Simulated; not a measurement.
## 2H-MoSe2 3 layers, 2H (AA'): gap against applied field, fitted and tested on a withheld row

System: 2H-MoSe2 3 layers, 2H (AA'), 6 Se and 3 Mo in the cell. Cell as run: a = 3.281, b = 3.281, c = 34.155 Å, angles 90.0, 90.0, 120.0°, 9 atoms. From the study “3-layer 2H-MoSe2 (2H stacking) in a perpendicular field”.

Method: plane-wave DFT, PBE-D4, built-in PAW; response to a field along the normal, atoms held. The program's warnings: xc potential rough in thin density. Semilocal functionals give gaps that are too small, and excitons are not included. Spin-orbit coupling is left out, which matters for the bands of elements this heavy.

The smaller of the gaps on the path and on the k-mesh, counted as 0 under 0.03 eV.

Results; the value marked ? is withheld:

```csv
applied field (V/Å),gap (eV)
-0.25,?
-0.03,0.9500
0,0.9514
0.03,0.9500
0.15,0.9156
0.25,0.8578
```

Fit the rows given and predict the gap at applied field = -0.25 V/Å.

**Law.** A field shifts band edges to first order where they sit on different layers and to second order through mixing, so the gap is fitted as a parabola in the field. In symbols, E_g = c0 + c1 F + c2 F², with gap in eV.

**Fit.** Least squares on 5 rows gives c0 = 0.951181, c1 = -0.02106 and c2 = -1.4134.

```
applied field (V/Å)  computed      fit  computed − fit
              -0.03    0.9500  0.95054        -0.00054
                  0    0.9514  0.95118         0.00022
               0.03    0.9500  0.94928         0.00072
               0.15    0.9156  0.91622        -0.00062
               0.25    0.8578  0.85758         0.00022
```

The linear term is -0.0211 eV per V/Å and the quadratic one -1.41 eV per (V/Å)².

**Prediction.** At applied field = -0.25 V/Å the law predicts 0.86811 eV. The computed value is 0.8578 eV, 0.01031 below the prediction (1.2 % of it). The row lies beyond the fitted rows, so this is an extrapolation. The miss is 20 times the rms residual of the fit, 0.00051.

So the prediction fails: the law follows the fitted rows but not this one.

Measured cost of this study's runs, whether or not they are used above (PBE-D4, MoSe2, 9 atoms, k-mesh 18×18×1, cutoff 420 eV), all on 4 threads of Intel Xeon Platinum 8488C (Sapphire Rapids), shared host:

| run | runs | wall time |
| --- | --- | --- |
| SCF, bands and DOS | 2 | 50 to 55 s each |
| SCF and bands | 4 | 38 to 40 s each |

[Logs are printed without paths, hosts, clocks, repeated set-up lines and the standing remarks that a program may print on its own settings, such as how far it seeks lower states.]

[Hosts, paths, dates, database ids (printed as entryN), source tags and the programs' standing remarks are cut or masked in the printed files.]

[Maps of the electrostatic potential energy from the program leave out the sawtooth potential of an applied field or a dipole correction, so their vacuum need not be flat; planar profiles and work functions include it.]
